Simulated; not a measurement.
# Al(111) with 4 thermally displaced layers, 2x2: scattering by thermal displacements

How much do lattice vibrations at 80 K scatter the electrons of Al? Layers with random displacements are laid between perfect leads, and the resistance is followed against their length. The measured value for the pure metal at this temperature is 0.245 µΩ cm (CRC Handbook of Chemistry and Physics, 84th ed., 2003, Electrical Resistivity of Pure Metals).

Method: plane-wave DFT, PBE, PAW files; ballistic transport by layer matching (Landauer), zero bias; PAW set soft_1.

## Step 1: The starting structure

The cell holds 40 atoms: 40 Al. Its edges and angles: a = 5.725 Å, b = 5.725 Å, c = 23.429 Å, α = 93.5°, β = 86.5°, γ = 120.0°. It derives from Al. Regions: lead, 24 atoms (24 Al); scattering region, 16 atoms (16 Al). The structure is stacked along c, and the current runs across the ab planes.

## Step 2: With 4 displaced layers

Each atom of 4 layers is moved at random, by amounts drawn from a normal law 0.0621 Å wide in each direction from the Debye model (428 K) at 80 K. The layers about the cell's end stay perfect and serve as the lead. Disorder leaves little or no symmetry, which makes such runs dear. Energies from -0.05 to 0.05 eV in steps of 0.05 eV are too few for the program's thermal sum, so it prints no conductance; for a metal the transmission near the Fermi level serves, at a fraction of the cost.

The input, input.yaml:

```yaml
crystal:
  lattice:
    - [5.7246940741, 0.0, 0.0]
    - [-2.862347037, 4.957730497, 0.0]
    - [1.4311735185, -0.8262884162, 23.3709656917]
  atoms:
    - { symbol: Al, position: [0.9916666667, 0.0083333333, 0.05] }
    - { symbol: Al, position: [0.9916666667, 0.5083333333, 0.05] }
    - { symbol: Al, position: [0.4916666667, 0.0083333333, 0.05] }
    - { symbol: Al, position: [0.4916666667, 0.5083333333, 0.05] }
    - { symbol: Al, position: [0.1416666667, 0.3583333333, 0.15] }
    - { symbol: Al, position: [0.1416666667, 0.8583333333, 0.15] }
    - { symbol: Al, position: [0.6416666667, 0.3583333333, 0.15] }
    - { symbol: Al, position: [0.6416666667, 0.8583333333, 0.15] }
    - { symbol: Al, position: [0.2916666667, 0.2083333333, 0.25] }
    - { symbol: Al, position: [0.2916666667, 0.7083333333, 0.25] }
    - { symbol: Al, position: [0.7916666667, 0.2083333333, 0.25] }
    - { symbol: Al, position: [0.7916666667, 0.7083333333, 0.25] }
    - { symbol: Al, position: [0.9419197362, 0.056961339, 0.3517027852] }
    - { symbol: Al, position: [0.9392880691, 0.5517795337, 0.3509614256] }
    - { symbol: Al, position: [0.46206836, 0.0698921168, 0.3481288764] }
    - { symbol: Al, position: [0.4240065551, 0.5505395741, 0.3501098794] }
    - { symbol: Al, position: [0.065610126, 0.4050389018, 0.4466873146] }
    - { symbol: Al, position: [0.0804474452, 0.901371469, 0.4491590066] }
    - { symbol: Al, position: [0.6027251387, 0.4213431539, 0.4496582461] }
    - { symbol: Al, position: [0.6021746917, 0.9001516048, 0.4509346112] }
    - { symbol: Al, position: [0.2523922048, 0.259182201, 0.54802315] }
    - { symbol: Al, position: [0.2286954933, 0.7526938118, 0.5505854649] }
    - { symbol: Al, position: [0.7294672349, 0.2556409842, 0.5495766452] }
    - { symbol: Al, position: [0.7487251596, 0.7611813339, 0.5509448813] }
    - { symbol: Al, position: [0.8834098624, 0.107056178, 0.6520844701] }
    - { symbol: Al, position: [0.8993160087, 0.5932231879, 0.6540252902] }
    - { symbol: Al, position: [0.4110549881, 0.1182434193, 0.6507031468] }
    - { symbol: Al, position: [0.3965278175, 0.6274767193, 0.655212025] }
    - { symbol: Al, position: [0.0416666667, 0.4583333333, 0.75] }
    - { symbol: Al, position: [0.0416666667, 0.9583333333, 0.75] }
    - { symbol: Al, position: [0.5416666667, 0.4583333333, 0.75] }
    - { symbol: Al, position: [0.5416666667, 0.9583333333, 0.75] }
    - { symbol: Al, position: [0.1916666667, 0.3083333333, 0.85] }
    - { symbol: Al, position: [0.1916666667, 0.8083333333, 0.85] }
    - { symbol: Al, position: [0.6916666667, 0.3083333333, 0.85] }
    - { symbol: Al, position: [0.6916666667, 0.8083333333, 0.85] }
    - { symbol: Al, position: [0.8416666667, 0.1583333333, 0.95] }
    - { symbol: Al, position: [0.8416666667, 0.6583333333, 0.95] }
    - { symbol: Al, position: [0.3416666667, 0.1583333333, 0.95] }
    - { symbol: Al, position: [0.3416666667, 0.6583333333, 0.95] }
kpoints:
  mp_grid: { grid: [5, 5, 1] }
hamiltonian:
  xc: pbe
  pseudopotentials: { kind: paw, paw: { folder: soft_1 } }
scf:
  occupations: { method: fermi_dirac, width: 0.1 }
output:
  transmission:
    leads: [[0, 4]]
    kmesh: [10, 10]
    e_range: [-0.05, 0.05]
    de: 0.05
  write_potential: true
  write_density: true
  volumetric_format: npy
  elf: true
```

Launch:

```console
$ dft run input.yaml --threads 4 --pin off --max-ram 15360MiB --backend cpu --events-out ev --progress --plain --runs-dir out
```

Numbers of over 12 decimals in the logs are rounded to 6 here.

The program printed:

```text
Engine: dft, aarch64-unknown-linux-gnu
Pseudopotentials: kind: paw
Pseudopotential: Al, paw, valence charge 3, recommended cutoff 420 eV (normal), soft_1/Al.paw
Functional definition: PBE
  parameter kappa = 0.804
  parameter beta = 0.066725
  exchange = pbe_x(kappa = kappa, mu = beta*pi^2/3)
  correlation = pbe_c(beta = beta)
Crystal: 40 atoms, lattice volume = 663.303 Å³
Basis set: ecut = 420 eV, 13043 PW (Γ)
Bands: 100, of which v1, the nominal top of the filled ones, is band 60 counted from 1 (59 counted from 0)
Symmetry: 1 space group operations
Space group: P1 (ITA 1), of the structure as read, at distance tolerance 8.7e-5 Å
k-points: 13 of 25 (time reversal used)
Non-local potential: Al, projectors of the file, l = 0: 2, l = 1: 2, l = 2: 1
PAW form: soft (Blöchl's): semilocal exchange-correlation on the pseudo side does not see the compensation charge
PAW one-centre angular grid: Al, 110 points (default); XC on 64 Gauss nodes
Initial density: superposition of atomic densities (chi_scale 0.1, normalization cell)
Initial wavefunctions: pseudopotential atomic-orbital guess
Functional: x = pbe(κ = 0.804, μ = 0.219515), c = pbe(β = 0.066725)
SCF iter   1: F=—  HF=-21501.260355 eV  |F-HF|=—  |Δ(HF+E_count)|=         —  Δρ=2.29e-2  dr2=4.10e0  ethr=3.10e-3  ⟨swp⟩=6.1  Hψ=5917  notcnv=0  defer=25
preconditioner: auto → Kerker (q_TF=auto, 2.052 Å⁻¹)  [metal: Δε(μ)=0.000 eV  Ē_g=6.726 eV  σ=0.100 eV  W_gap=0.00  n_scr=86 (ndim 8)  ℏωp=15.8 eV  f_vac=0.000  D(μ)=19.88/eV (n_scr^D=138)]
SCF iter   2: F=—  HF=-21500.623695 eV  |F-HF|=—  |Δ(HF+E_count)|=   6.37e-1  Δρ=1.51e-2  dr2=1.73e0  ethr=3.10e-3  ⟨swp⟩=1.2  Hψ=1505  notcnv=0  defer=36
SCF iter   3: F=—  HF=-21499.805175 eV  |F-HF|=—  |Δ(HF+E_count)|=   8.19e-1  Δρ=7.86e-4  dr2=7.02e-3  ethr=1.44e-3  ⟨swp⟩=2.0  Hψ=1477  notcnv=0  defer=94
SCF iter   4: F=—  HF=-21499.801007 eV  |F-HF|=—  |Δ(HF+E_count)|=   4.17e-3  Δρ=1.93e-4  dr2=4.45e-4  ethr=5.85e-6  ⟨swp⟩=2.0  Hψ=1851  notcnv=0  defer=107
SCF iter   5: F=—  HF=-21499.800862 eV  |F-HF|=—  |Δ(HF+E_count)|=   1.45e-4  Δρ=2.20e-5  dr2=5.38e-6  ethr=3.71e-7  ⟨swp⟩=2.2  Hψ=2029  notcnv=0  defer=107
SCF iter   6: F=—  HF=-21499.800876 eV  |F-HF|=—  |Δ(HF+E_count)|=   1.43e-5  Δρ=4.94e-6  dr2=3.47e-7  ethr=4.48e-9  ⟨swp⟩=1.6  Hψ=1344  notcnv=0  defer=107
SCF iter   7: F=-21499.800876 eV  HF=-21499.800876 eV  |F-HF|=6.62e-9  |Δ(HF+E_count)|=   3.56e-9  Δρ=1.15e-6  dr2=1.49e-8  ethr=8.33e-11  ⟨swp⟩=13.2  Hψ=4899  notcnv=0
SCF 1 converged in 7 iterations: F = -21499.800876 eV  dr2 = 1.49e-8
  greatest PAW one-centre occupation: 0.450 electrons in one spin orbital (limit 2), on the Al atom at site 18 (counted from 0), in its partial waves of l = 0
transmission: 159 of 1508 steps passed
transmission: 306 of 1508 steps passed
[...]
transmission: 1508 of 1508 steps passed
SCF converged after 7 iterations
Free energy (F): -21499.800876 eV
Harris-Foulkes:  -21499.800876 eV  (|F-HF|=6.62e-9)
Internal energy: -21499.153459 eV  (E = F + TS)
E sigma→0 (E₀):  -21499.477168 eV
Entropy (-TS):   -0.647417 eV (-16.185 meV/atom)
Fermi energy:    7.936853 eV
--- Per-component energies (eV) ---
  E_band       = 416.852231
  E_kinetic    = 898.428654
  E_local      = 411.322442  (includes V_loc(G=0)·N_el)
  E_nonlocal   = 399.613067
  E_hartree    = 6.101457
  E_xc         = -1506.182506
  E_vxc        = -1165.063678  (∫ρ·V_xc dr)
  E_paw        = -18776.055531  (= ΣΔE_a)
  E_vpaw       = -139.651103  (= ΣTr[D̂ρ^β])
  E_aug_tail   = -0.000082  (compensation charges beyond the density's cutoff)
  E_ewald      = -2932.380961
  E_smearing   = -0.647417  (= −TS)
  E_closure    = -0.000000  (closes the sum)
  Σ components = -21499.800876   (vs F -21499.800876, Δ=0.00e0)
--- Band table (eV; the first three rows and the last of 13) ---
  k-point 0: bands = [... 56 lower, 6.3079, 6.7403, 6.7577, 6.7687, 6.7803, 7.1111, 7.1356, 7.1464, ... 36 higher]
  k-point 1: bands = [... 56 lower, 6.6729, 6.9115, 7.0487, 7.2078, 7.3698, 7.3832, 7.4882, 7.5668, ... 36 higher]
  k-point 2: bands = [... 56 lower, 7.8530, 7.9616, 8.0245, 8.0788, 8.1605, 8.1803, 8.2590, 8.3809, ... 36 higher]
  k-point 12: bands = [... 56 lower, 7.4631, 7.5374, 7.7936, 7.9648, 7.9798, 8.0107, 8.0737, 8.1150, ... 36 higher]
--- Transmission ---
  basis      : 253 plane waves across, 29 finite elements along
  points     : 52, standing for a mesh of 10 x 10
  energies   : 3 from -0.050000 to 0.050000 eV about the Fermi level, 0.050000 eV apart; the leads are filled to 0.000000 eV, and channels, transmission and decay are at 0.000000 eV
  crystal 0  : Al4, at the sites [0, 4], period 2.3371 Å, over 14.02 Å; its Hamiltonian steps by up to 5.3 meV
    offset         : up to 0.0000 Å between an atom of the period and one for which it stands
    channels       : 5.410000e0 a spin
    conductance    : none, the energies end too early or step too widely for 300 K: set another output.transmission.e_range or a lower de, or, where they end at an eighth of basis.ecutwfc, a higher one
  junction   : crystal 0 to crystal 0, 0.70 to 21.73 Å
    transmission   : 5.242127e0 a spin
    conductance    : none, the energies end too early or step too widely for 300 K: set another output.transmission.e_range or a lower de, or, where they end at an eighth of basis.ecutwfc, a higher one
```

It took 8.3 min on 4 threads of Arm Neoverse V1, shared host; peak memory 1.7 GiB.

This step gave:

| Item | Value |
| --- | --- |
| free energy | -21499.8009 eV |
| energy at zero smearing | -21499.4772 eV |
| Fermi energy | 7.937 eV |
| cell area | 28.38 Å² |
| transmission per spin nearest the Fermi level | 5.242 |
| open channels per spin nearest the Fermi level | 5.41 |
| step of the lead's potential | 5.3 meV |

Per spin. Table of transmission, zone mean by energy, zero at the Fermi level:

```csv
energy (eV),"transmission, zone mean"
-0.0500,5.11
0.0000,5.24
0.0500,5.38
```

Per spin. Table of open channels, zone mean, lead by energy, zero at the Fermi level:

```csv
energy (eV),"open channels, zone mean, lead"
-0.0500,5.27
0.0000,5.41
0.0500,5.59
```

Transmission over k1 and k2. At 0.0000 eV from the Fermi level.

Ten even steps from '0' (2.99) to '9' (6.96):
```
4673764020
2649946222
2499999420
4799779964
2649797946
4469977997
2024999994
2222649946
4020467376
2412424214
```
Columns: k1 (b1) from -0.5 to 0.4; rows upwards: k2 (b2) from -0.5 to 0.4.

Open channels over k1 and k2. At 0.0000 eV from the Fermi level.

Ten even steps from '0' (3.00) to '9' (7.00):
```
5775775020
2759957222
2599999520
5799779975
2759797957
5579977997
2025999995
2222759957
5020577577
2522525225
```
Columns: k1 (b1) from -0.5 to 0.4; rows upwards: k2 (b2) from -0.5 to 0.4.

Electrostatic potential energy in the ca plane at fractional y = 0.118, with atoms of Al within 0.2 Å of it. With pseudopotentials it is smooth inside the atoms' cores, unlike the true potential.

Ten even steps from '0' (-8.8 eV) to '9' (9.8 eV), each cell a mean:
```
78999878984078137988999999998505722788789998
88986324786111058888899998998408951799999999
88872010378633579877899876788613612788889999
88871151278877899876788631268852126886568998
88973010378767899876788500047987678873136887
88997323676211489987788610047886678862015776
78999877873153158988899853468741137874236886
78999888972297048999999987788504513787668998
88998656874043058999999998998419941799889999
88984101577311479988999877788505722799999999
88871131278877899877898732478741015888789999
88872131279988999866788510158986678875357887
88985100478755789866788510048998899862015886
78998656786200268887888742368986678862115776
78999888984055048988999987788730026885447887
```
Columns run along c (16.0 Å, from fractional 0.16 to 0.84 of the cell; values clipped at the 3rd and 97th percentile), rows up along a (5.7 Å). Atoms in or near the plane, at fractional coordinates: Al at (0.65, 0.88), Al at (0.65, 0.41).

Valence density in the ca plane at fractional y = 0.118, with atoms of Al within 0.2 Å of it. It is the smooth field of the valence electrons, not physical close to the nuclei.

Ten even steps from '0' (0.06 e/Å³) to '9' (0.23 e/Å³), each cell a mean:
```
76545787778511599887543346666762148888875446
87667788878755788888643456666850027887754335
87777546887898877799765567777773248888764335
87788424787898755689877787777788888788876556
87777646888998755678888876677679987778888778
86556788999987765567767876787789987777788888
76445688899523676566555678988888888778888778
76445678888401576555433468888863258878876557
86556788888633676555433467878850038877764345
87677767888877765566544578877862148877764335
87788435777777654567666788887776677778875445
87788424776776544567777876776567776678887667
87667767877887655677777886776556665577788778
76556788878866776777766788876567776678788888
76444677778622688887644467766776677778887667
```
Columns run along c (16.0 Å, from fractional 0.16 to 0.84 of the cell), rows up along a (5.7 Å). Atoms in or near the plane, at fractional coordinates: Al at (0.65, 0.88), Al at (0.65, 0.41).

ELF in the ca plane at fractional y = 0.118, with atoms of Al within 0.2 Å of it. It is the smooth field of the valence electrons, not physical close to the nuclei.

Values, 8 rows by 16 columns, each cell a mean:
```
0.52 0.43 0.58 0.57 0.22 0.44 0.61 0.44 0.30 0.53 0.57 0.19 0.41 0.60 0.44 0.35
0.59 0.51 0.25 0.57 0.59 0.48 0.56 0.57 0.49 0.57 0.56 0.30 0.45 0.59 0.46 0.35
0.57 0.50 0.33 0.61 0.61 0.45 0.48 0.60 0.57 0.40 0.52 0.61 0.52 0.51 0.55 0.56
0.48 0.38 0.59 0.61 0.19 0.44 0.50 0.45 0.44 0.57 0.58 0.43 0.51 0.54 0.55 0.56
0.52 0.43 0.58 0.60 0.22 0.46 0.53 0.38 0.34 0.59 0.60 0.18 0.40 0.59 0.44 0.35
0.59 0.51 0.25 0.58 0.58 0.46 0.51 0.54 0.49 0.56 0.57 0.37 0.51 0.59 0.46 0.35
0.56 0.50 0.33 0.57 0.58 0.43 0.49 0.60 0.58 0.44 0.50 0.57 0.50 0.52 0.55 0.56
0.48 0.38 0.59 0.59 0.27 0.45 0.57 0.49 0.44 0.59 0.55 0.51 0.54 0.56 0.55 0.56
```
Columns run along c (16.0 Å, from fractional 0.16 to 0.84 of the cell), rows up along a (5.7 Å). Atoms in or near the plane, at fractional coordinates: Al at (0.65, 0.88), Al at (0.65, 0.41).

Over the solved energies the transmission per spin lies between 5.11 and 5.38, out of 5.42 channels of the lead on average (up to 5.59).

(Part 1 of 2 ends here.)

[Logs are printed without paths, hosts, clocks, repeated set-up lines and the standing remarks that a program may print on its own settings, such as how far it seeks lower states.]

[Hosts, paths, dates, database ids (printed as entryN), source tags and the programs' standing remarks are cut or masked in the printed files.]
